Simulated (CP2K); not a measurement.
# Core excitations of 3-methylfuran, part 2 of 2

Wanted: line positions and strengths at the C K edge of 3-methylfuran.

CP2K 2026.2; core excitations of 3-methylfuran by linear-response TDDFT with core-valence separation.

So far. Step 2 (Relaxing the start structure): The optimisation converged. Bond lengths (Å): C1–C2 1.498, C2–C3 1.440, C2–C6 1.368, C3–C4 1.364, C4–O5 1.374, O5–C6 1.379, C–H 1.083 to 1.100.

## 4. GW2X correction, C K edge

Level of this step: core excitations by linear-response TDDFT with core-valence separation, all-electron GAPW, PBEh(45%), GW2X correction of the core level (CP2K).

Changed: GW2X switched on. The orbitals of the earlier run with this functional and basis are copied in, so most of the SCF is skipped.

File run.inp:

```
&GLOBAL
  PROJECT mol
  RUN_TYPE ENERGY
  PRINT_LEVEL LOW
  PREFERRED_DIAG_LIBRARY SCALAPACK
&END GLOBAL
&FORCE_EVAL
  &DFT
    BASIS_SET_FILE_NAME EMSL_BASIS_SETS
    POTENTIAL_FILE_NAME POTENTIAL
    AUTO_BASIS RI_XAS MEDIUM
    CHARGE 0
    &MGRID
      CUTOFF 300
      REL_CUTOFF 50
      NGRIDS 5
    &END MGRID
    &QS
      METHOD GAPW
    &END QS
    &POISSON
      PERIODIC NONE
      PSOLVER WAVELET
    &END POISSON
    &SCF
      SCF_GUESS RESTART
      EPS_SCF 1.0E-07
      MAX_SCF 60
    &END SCF
    &XC
      &XC_FUNCTIONAL
        &HYB_GGA_XC_PBEH
          _BETA 0.45
        &END HYB_GGA_XC_PBEH
      &END XC_FUNCTIONAL
      &HF
        FRACTION 0.45
        &MEMORY
          MAX_MEMORY 4800
        &END MEMORY
      &END HF
    &END XC
    &XAS_TDP
      &DONOR_STATES
        DEFINE_EXCITED BY_INDEX
        ATOM_LIST 1 2 3 4 6
        STATE_TYPES 1s 1s 1s 1s 1s
        N_SEARCH 6
        LOCALIZE
      &END DONOR_STATES
      TAMM_DANCOFF T
      N_EXCITED 30
      GRID C 150 200
      &KERNEL
        RI_REGION 3
        &XC_FUNCTIONAL
          &HYB_GGA_XC_PBEH
            _BETA 0.45
          &END HYB_GGA_XC_PBEH
        &END XC_FUNCTIONAL
        &EXACT_EXCHANGE
          FRACTION 0.45
        &END EXACT_EXCHANGE
      &END KERNEL
      &GW2X
      &END GW2X
    &END XAS_TDP
    &LOCALIZE
    &END LOCALIZE
  &END DFT
  &SUBSYS
    &CELL
      ABC 14 14 14
      PERIODIC NONE
    &END CELL
    &TOPOLOGY
      &CENTER_COORDINATES
      &END CENTER_COORDINATES
    &END TOPOLOGY
    &COORD
      C    -1.763294   -0.066296    0.018891
      C    -0.272334    0.074223    0.016330
      C     0.701875   -0.972958   -0.152279
      C     1.931133   -0.384776   -0.086883
      O     1.805292    0.968819    0.111010
      C     0.451904    1.224375    0.171509
      H    -2.253647    0.904032    0.167634
      H    -2.127778   -0.484009   -0.930997
      H    -2.101199   -0.740327    0.819754
      H     0.504052   -2.029402   -0.302513
      H     2.946634   -0.754937   -0.158240
      H     0.177361    2.261256    0.325784
    &END COORD
    &KIND C
      BASIS_SET aug-cc-pVDZ
      POTENTIAL ALL
    &END KIND
    &KIND O
      BASIS_SET aug-cc-pVDZ
      POTENTIAL ALL
    &END KIND
    &KIND H
      BASIS_SET aug-cc-pVDZ
      POTENTIAL ALL
    &END KIND
  &END SUBSYS
&END FORCE_EVAL
```

Run with:

```console
$ OMP_NUM_THREADS=2 cp2k.psmp -i run.inp -o run.out
```

Numbers of over 12 decimals in the logs are rounded to 6 here.

What it wrote:

```text
 [... SCF ...]
 Total energy:                                              -269.081703
 [...]
  # Start of calculations for donor state of type 1s for atom   3 of kind C
    The following localized MO(s) have been associated with the donor state(s)
    based on the overlap with the components of a minimal STO basis:
                                             Spin   MO index     overlap(sum)
                                                1          6          0.97660
    The next best overlap for spin 1 is 0.00000 for MO with index    1
    Mulliken population analysis retricted to the associated MO(s) yields:
                                                  Spin  MO index     charge
                                                     1         6      0.975
    - GW2X correction for donor MO with spin  1 and MO index    6:
                             iteration                convergence (eV)
                                     1                       11.254476
                                     2                        1.832462
                                     3                        0.020334
                                     4                        0.000002
      Final GW2X shift for this donor MO (eV):   5.996710
    Calculations done:
    First singlet XAS excitation energy (eV):                287.953632
    Ionization potentials for XPS (GW2X):                    291.866412
  # Start of calculations for donor state of type 1s for atom   4 of kind C
    The following localized MO(s) have been associated with the donor state(s)
    based on the overlap with the components of a minimal STO basis:
                                             Spin   MO index     overlap(sum)
                                                1          2          0.98597
    The next best overlap for spin 1 is 0.00000 for MO with index    1
    Mulliken population analysis retricted to the associated MO(s) yields:
                                                  Spin  MO index     charge
                                                     1         2      0.985
    - GW2X correction for donor MO with spin  1 and MO index    2:
                             iteration                convergence (eV)
[...]
Final GW2X shift for this donor MO (eV):   5.845511
    Calculations done:
    First singlet XAS excitation energy (eV):                288.560577
    Ionization potentials for XPS (GW2X):                    293.153096
  # Computing the RI 3-center Exchange integrals for batch    2(/   3) of 1 atoms of kind: C
  # Start of calculations for donor state of type 1s for atom   6 of kind C
    The following localized MO(s) have been associated with the donor state(s)
    based on the overlap with the components of a minimal STO basis:
                                             Spin   MO index     overlap(sum)
[...]
The next best overlap for spin 1 is 0.00000 for MO with index    1
    Mulliken population analysis retricted to the associated MO(s) yields:
                                                  Spin  MO index     charge
[...]
- GW2X correction for donor MO with spin  1 and MO index    3:
                             iteration                convergence (eV)
[...]
Final GW2X shift for this donor MO (eV):   5.800709
    Calculations done:
    First singlet XAS excitation energy (eV):                288.607659
    Ionization potentials for XPS (GW2X):                    292.932680
  # Computing the RI 3-center Exchange integrals for batch    3(/   3) of 2 atoms of kind: C
  # Start of calculations for donor state of type 1s for atom   1 of kind C
    The following localized MO(s) have been associated with the donor state(s)
    based on the overlap with the components of a minimal STO basis:
                                             Spin   MO index     overlap(sum)
[...]
The next best overlap for spin 1 is 0.00000 for MO with index    1
    Mulliken population analysis retricted to the associated MO(s) yields:
                                                  Spin  MO index     charge
[...]
- GW2X correction for donor MO with spin  1 and MO index    5:
                             iteration                convergence (eV)
[...]
Final GW2X shift for this donor MO (eV):   6.383019
    Calculations done:
    First singlet XAS excitation energy (eV):                290.273464
    Ionization potentials for XPS (GW2X):                    292.318343
  # Start of calculations for donor state of type 1s for atom   2 of kind C
    The following localized MO(s) have been associated with the donor state(s)
    based on the overlap with the components of a minimal STO basis:
                                             Spin   MO index     overlap(sum)
                                                1          4          0.98371
    The next best overlap for spin 1 is 0.00000 for MO with index    1
    Mulliken population analysis retricted to the associated MO(s) yields:
                                                  Spin  MO index     charge
                                                     1         4      0.983
    - GW2X correction for donor MO with spin  1 and MO index    4:
                             iteration                convergence (eV)
[...]
3                        0.022348
                                     4                        0.000003
      Final GW2X shift for this donor MO (eV):   5.637325
    Calculations done:
    First singlet XAS excitation energy (eV):                287.907115
    Ionization potentials for XPS (GW2X):                    291.779223
  !===========================================================================!
  !     End of TDDFPT driven X-rays absorption spectroscopy calculations      !
  !===========================================================================!
 ENERGY| Total FORCE_EVAL ( QS ) energy [hartree]           -267.680533
```

Run time: 50 s. Hardware: 2 threads of Arm Neoverse V1, shared host; peak memory 2.4 GiB; 89 s of CPU time.

The closing ENERGY line (-267.681 Ha) differs from the SCF total energy (-269.082 Ha); it is printed after the GW2X step and isn't used here.

Against PBEh(45%) in aug-cc-pVDZ, the leading lines move by +6.39 eV (C1, to 291.01), +5.64 eV (C2, to 287.91), +5.99 eV (C3, to 287.95), +5.85 eV (C4, to 288.56) and +5.80 eV (C6, to 288.61).

| atom | GW2X shift (eV) | core ionisation energy (eV) | leading line (eV) | term value (eV) |
| --- | --- | --- | --- | --- |
| C1 | 6.38 | 292.32 | 291.01 | 1.31 |
| C2 | 5.64 | 291.78 | 287.91 | 3.87 |
| C3 | 6.00 | 291.87 | 287.95 | 3.92 |
| C4 | 5.85 | 293.15 | 288.56 | 4.59 |
| C6 | 5.80 | 292.93 | 288.61 | 4.32 |

## 5. Another functional, C K edge

Changed: functional from PBEh(45%) to PBEh(60%).

File run.inp:

```
&GLOBAL
  PROJECT mol
  RUN_TYPE ENERGY
  PRINT_LEVEL LOW
  PREFERRED_DIAG_LIBRARY SCALAPACK
&END GLOBAL
&FORCE_EVAL
  &DFT
    BASIS_SET_FILE_NAME EMSL_BASIS_SETS
    POTENTIAL_FILE_NAME POTENTIAL
    AUTO_BASIS RI_XAS MEDIUM
    CHARGE 0
    &MGRID
      CUTOFF 300
      REL_CUTOFF 50
      NGRIDS 5
    &END MGRID
    &QS
      METHOD GAPW
    &END QS
    &POISSON
      PERIODIC NONE
      PSOLVER WAVELET
    &END POISSON
    &SCF
      SCF_GUESS ATOMIC
      EPS_SCF 1.0E-07
      MAX_SCF 60
    &END SCF
    &XC
      &XC_FUNCTIONAL
        &HYB_GGA_XC_PBEH
          _BETA 0.60
        &END HYB_GGA_XC_PBEH
      &END XC_FUNCTIONAL
      &HF
        FRACTION 0.6
        &MEMORY
          MAX_MEMORY 4800
        &END MEMORY
      &END HF
    &END XC
    &XAS_TDP
      &DONOR_STATES
        DEFINE_EXCITED BY_INDEX
        ATOM_LIST 1 2 3 4 6
        STATE_TYPES 1s 1s 1s 1s 1s
        N_SEARCH 6
        LOCALIZE
      &END DONOR_STATES
      TAMM_DANCOFF T
      N_EXCITED 30
      GRID C 150 200
      &KERNEL
        RI_REGION 3
        &XC_FUNCTIONAL
          &HYB_GGA_XC_PBEH
            _BETA 0.60
          &END HYB_GGA_XC_PBEH
        &END XC_FUNCTIONAL
        &EXACT_EXCHANGE
          FRACTION 0.6
        &END EXACT_EXCHANGE
      &END KERNEL
    &END XAS_TDP
    &LOCALIZE
    &END LOCALIZE
  &END DFT
  &SUBSYS
    &CELL
      ABC 14 14 14
      PERIODIC NONE
    &END CELL
    &TOPOLOGY
      &CENTER_COORDINATES
      &END CENTER_COORDINATES
    &END TOPOLOGY
    &COORD
      C    -1.763294   -0.066296    0.018891
      C    -0.272334    0.074223    0.016330
      C     0.701875   -0.972958   -0.152279
      C     1.931133   -0.384776   -0.086883
      O     1.805292    0.968819    0.111010
      C     0.451904    1.224375    0.171509
      H    -2.253647    0.904032    0.167634
      H    -2.127778   -0.484009   -0.930997
      H    -2.101199   -0.740327    0.819754
      H     0.504052   -2.029402   -0.302513
      H     2.946634   -0.754937   -0.158240
      H     0.177361    2.261256    0.325784
    &END COORD
    &KIND C
      BASIS_SET aug-cc-pVDZ
      POTENTIAL ALL
    &END KIND
    &KIND O
      BASIS_SET aug-cc-pVDZ
      POTENTIAL ALL
    &END KIND
    &KIND H
      BASIS_SET aug-cc-pVDZ
      POTENTIAL ALL
    &END KIND
  &END SUBSYS
&END FORCE_EVAL
```

What it wrote:

```text
 [... SCF ...]
 Total energy:                                              -269.100005
 [...]
  # Start of calculations for donor state of type 1s for atom   3 of kind C
    The following localized MO(s) have been associated with the donor state(s)
    based on the overlap with the components of a minimal STO basis:
                                             Spin   MO index     overlap(sum)
                                                1          6          0.98029
[...]
Mulliken population analysis retricted to the associated MO(s) yields:
                                                  Spin  MO index     charge
                                                     1         4      0.986
    Calculations done:
    First singlet XAS excitation energy (eV):                286.258130
  !===========================================================================!
  !     End of TDDFPT driven X-rays absorption spectroscopy calculations      !
  !===========================================================================!
 ENERGY| Total FORCE_EVAL ( QS ) energy [hartree]           -269.100005
```

The job ended after 1.9 min (2 threads; peak memory 2.2 GiB; 3.3 min of CPU time).

Against PBEh(45%) in aug-cc-pVDZ, the leading lines move by +3.99 eV (C2, to 286.26), +4.07 eV (C3, to 286.03), +3.95 eV (C4, to 286.66) and +4.01 eV (C6, to 286.82); the strength of C2's goes from 0.0500 to 0.0604. For C1 the rule picks another line of the list in the two runs, so no shift is given. The next line of C2 over the strength cut lies 3.18 eV higher, against 2.15.

## 6. Another basis, C K edge

Changed: basis from aug-cc-pVDZ to 6-311G**.

File run.inp:

```
&GLOBAL
  PROJECT mol
  RUN_TYPE ENERGY
  PRINT_LEVEL LOW
  PREFERRED_DIAG_LIBRARY SCALAPACK
&END GLOBAL
&FORCE_EVAL
  &DFT
    BASIS_SET_FILE_NAME EMSL_BASIS_SETS
    POTENTIAL_FILE_NAME POTENTIAL
    AUTO_BASIS RI_XAS MEDIUM
    CHARGE 0
    &MGRID
      CUTOFF 300
      REL_CUTOFF 50
      NGRIDS 5
    &END MGRID
    &QS
      METHOD GAPW
    &END QS
    &POISSON
      PERIODIC NONE
      PSOLVER WAVELET
    &END POISSON
    &SCF
      SCF_GUESS ATOMIC
      EPS_SCF 1.0E-07
      MAX_SCF 60
    &END SCF
    &XC
      &XC_FUNCTIONAL
        &HYB_GGA_XC_PBEH
          _BETA 0.45
        &END HYB_GGA_XC_PBEH
      &END XC_FUNCTIONAL
      &HF
        FRACTION 0.45
        &MEMORY
          MAX_MEMORY 4800
        &END MEMORY
      &END HF
    &END XC
    &XAS_TDP
      &DONOR_STATES
        DEFINE_EXCITED BY_INDEX
        ATOM_LIST 1 2 3 4 6
        STATE_TYPES 1s 1s 1s 1s 1s
        N_SEARCH 6
        LOCALIZE
      &END DONOR_STATES
      TAMM_DANCOFF T
      N_EXCITED 30
      GRID C 150 200
      &KERNEL
        RI_REGION 3
        &XC_FUNCTIONAL
          &HYB_GGA_XC_PBEH
            _BETA 0.45
          &END HYB_GGA_XC_PBEH
        &END XC_FUNCTIONAL
        &EXACT_EXCHANGE
          FRACTION 0.45
        &END EXACT_EXCHANGE
      &END KERNEL
    &END XAS_TDP
    &LOCALIZE
    &END LOCALIZE
  &END DFT
  &SUBSYS
    &CELL
      ABC 14 14 14
      PERIODIC NONE
    &END CELL
    &TOPOLOGY
      &CENTER_COORDINATES
      &END CENTER_COORDINATES
    &END TOPOLOGY
    &COORD
      C    -1.763294   -0.066296    0.018891
      C    -0.272334    0.074223    0.016330
      C     0.701875   -0.972958   -0.152279
      C     1.931133   -0.384776   -0.086883
      O     1.805292    0.968819    0.111010
      C     0.451904    1.224375    0.171509
      H    -2.253647    0.904032    0.167634
      H    -2.127778   -0.484009   -0.930997
      H    -2.101199   -0.740327    0.819754
      H     0.504052   -2.029402   -0.302513
      H     2.946634   -0.754937   -0.158240
      H     0.177361    2.261256    0.325784
    &END COORD
    &KIND C
      BASIS_SET 6-311G**
      POTENTIAL ALL
    &END KIND
    &KIND O
      BASIS_SET 6-311G**
      POTENTIAL ALL
    &END KIND
    &KIND H
      BASIS_SET 6-311G**
      POTENTIAL ALL
    &END KIND
  &END SUBSYS
&END FORCE_EVAL
```

What it wrote:

```text
 [... SCF ...]
 Total energy:                                              -269.109317
 [...]
  # Start of calculations for donor state of type 1s for atom   3 of kind C
    The following localized MO(s) have been associated with the donor state(s)
    based on the overlap with the components of a minimal STO basis:
                                             Spin   MO index     overlap(sum)
                                                1          6          0.99891
[...]
Mulliken population analysis retricted to the associated MO(s) yields:
                                                  Spin  MO index     charge
                                                     1         4      1.000
    Calculations done:
    First singlet XAS excitation energy (eV):                282.085598
  !===========================================================================!
  !     End of TDDFPT driven X-rays absorption spectroscopy calculations      !
  !===========================================================================!
 ENERGY| Total FORCE_EVAL ( QS ) energy [hartree]           -269.109317
```

Wall time 63 s (2 threads); peak memory 1.7 GiB.

Against PBEh(45%) in aug-cc-pVDZ, the leading lines move by +0.19 eV (C1, to 284.81), -0.18 eV (C2, to 282.09), -0.21 eV (C3, to 281.75), -0.25 eV (C4, to 282.46) and -0.26 eV (C6, to 282.55). The next line of C1 over the strength cut lies 0.12 eV higher, against 0.05.

| atom | energy (eV) | states | strength, one atom |
| --- | --- | --- | --- |
| C1 (bonded to C and 3 H) | 284.27 | 1 | 0.0060 |
|  | 284.36 | 1 | 0.0089 |
|  | 284.81 | 1 | 0.0204 |
|  | 284.93 | 1 | 0.0401 |
| C2 (bonded to 3 C) | 282.09 | 1 | 0.0522 |
|  | 284.35 | 1 | 0.0065 |
|  | 286.12 | 1 | 0.0095 |
|  | 286.60 | 1 | 0.0040 |
| C3 (bonded to 2 C and H) | 281.75 | 1 | 0.0468 |
|  | 284.29 | 1 | 0.0070 |
|  | 284.61 | 1 | 0.0226 |
|  | 286.55 | 1 | 0.0057 |
| C4 (bonded to C, O and H) | 282.46 | 1 | 0.0557 |
|  | 285.97 | 1 | 0.0322 |
|  | 286.67 | 1 | 0.0309 |
|  | 288.42 | 1 | 0.0023 |
| C6 (bonded to C, O and H) | 282.55 | 1 | 0.0530 |
|  | 285.90 | 1 | 0.0295 |
|  | 286.28 | 1 | 0.0020 |
|  | 286.31 | 1 | 0.0313 |

## 7. The C K edge level by level

| level | exact exchange (%) | C1 (eV) | C2 (eV) | C3 (eV) | C4 (eV) | C6 (eV) |
| --- | --- | --- | --- | --- | --- | --- |
| PBEh(45%) | 45 | 284.62* | 282.27 | 281.96 | 282.71 | 282.81 |
| PBEh(60%) | 60 | 289.03* | 286.26 | 286.03 | 286.66 | 286.82 |
| PBEh(45%) + GW2X | 45 | 291.01* | 287.91 | 287.95 | 288.56 | 288.61 |

Leading lines; a star marks one with a weaker line over the strength cut below it.

## 8. Summary of results

| Property | Result |
| --- | --- |
| C 1s ionisation energy, PBEh(45%) + GW2X | C1 292.32, C2 291.78, C3 291.87, C4 293.15 and C6 292.93 eV |
| C K edge, leading lines, PBEh(45%) + GW2X | C1 291.01 eV, C2 287.91 eV, C3 287.95 eV, C4 288.56 eV and C6 288.61 eV |

At PBEh(45%) + GW2X the leading lines run from C2 (bonded to 3 C) to C1 (bonded to C and 3 H) over 3.10 eV. Lines are vertical, at one geometry, with no vibrational structure. GW2X ionisation energies and lines can be off by 1 to 2 eV either way, and a good line position may hide errors that cancel. These values hold no scalar relativity, about 0.1 eV for C 1s. Rydberg lines, and the discretised continuum above threshold, depend on the basis and the box.

[Banner, clock and machine lines of the logs are left out without a mark of their own.]

[Logs are printed without paths, hosts, clocks, repeated set-up lines and the standing remarks that a program may print on its own settings, such as how far it seeks lower states.]

[Hosts, paths, dates, database ids (printed as entryN), source tags and the programs' standing remarks are cut or masked in the printed files.]
